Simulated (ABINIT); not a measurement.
Consider BaLiCl3, space group Pm-3m.

The structure is cubic, space group Pm-3m (No. 221). Conventional cell: a = 4.718 Å, b = 4.718 Å, c = 4.718 Å, α = 90.00°, β = 90.00°, γ = 90.00°. Nearest to Ba lie 12 Cl at 3.34 Å. Nearest to Li lie 6 Cl at 2.36 Å. Cl has 2 Li at 2.36 Å and 4 Ba at 3.34 Å nearest. Farther neighbours and most contacts between anions are not listed.

```xyz
5
Lattice="4.7176 0.0000 0.0000 0.0000 4.7176 0.0000 0.0000 0.0000 4.7176" Properties=species:S:1:pos:R:3 pbc="T T T"
Ba    0.0000    0.0000    0.0000
Li    2.3588    2.3588    2.3588
Cl    0.0000    2.3588    2.3588
Cl    2.3588    2.3588    0.0000
Cl    2.3588    0.0000    2.3588
```

Level of theory: DFT LDA, scalar-relativistic, plane waves, PseudoDojo norm-conserving pseudopotentials, in ABINIT 10.8.3. Settings: cutoff 33 Ha, 4×4×4 k-mesh, nonlocal form Legendre, fixed occupations, q point (0, 0, 0), field response on, Raman on, tolvrs 1.00e-10.

The structure was built from a prototype and need not be the compound's stable phase.

Q: Predict the Born charge (rows field, columns displacement), before the sum rule.

Neutrality makes the Born charges add up to zero, which they do to 0.01 e. The most electronegative element, Cl, alone carries negative charge. Symmetry leaves 3 kinds of site among the 5 atoms, and equivalent atoms share their principal values. Mean Born charge (rows field, columns displacement), before the sum rule: Ba1 2.91, Li2 1.11, Cl3 -1.34 e.

Born charge (rows field, columns displacement), before the sum rule (e), principal values of the symmetric part by kind of site:

| atom | atoms with these values | low | middle | high | mean |
| --- | --- | --- | --- | --- | --- |
| Ba1 | 1 | 2.91 | 2.91 | 2.91 | 2.91 |
| Li2 | 1 | 1.11 | 1.11 | 1.11 | 1.11 |
| Cl3 | 3 | -1.40 | -1.40 | -1.23 | -1.34 |

In full for Ba1:

```
2.91 0.00 0.00
0.00 2.91 0.00
0.00 0.00 2.91
```

Measured cost of this study's runs, whether or not they are used above (ABINIT, LDA, BaLiCl3, 5 atoms, k-mesh 4×4×4, cutoff 33 Ha), all on 4 MPI ranks of Arm Neoverse V1, shared host:

| run | wall time |
| --- | --- |
| single point | 7.3 s |
| zone-centre linear response | 4.7 min |

Each time is that of one step. Some steps read the files of earlier runs, which need not all be listed here.

[Host names and launcher messages were left out of these logs when they were recorded.]

[Logs are printed without paths, hosts, clocks, repeated set-up lines and the standing remarks that a program may print on its own settings, such as how far it seeks lower states.]

[Hosts, paths, dates, database ids (printed as entryN), source tags and the programs' standing remarks are cut or masked in the printed files.]
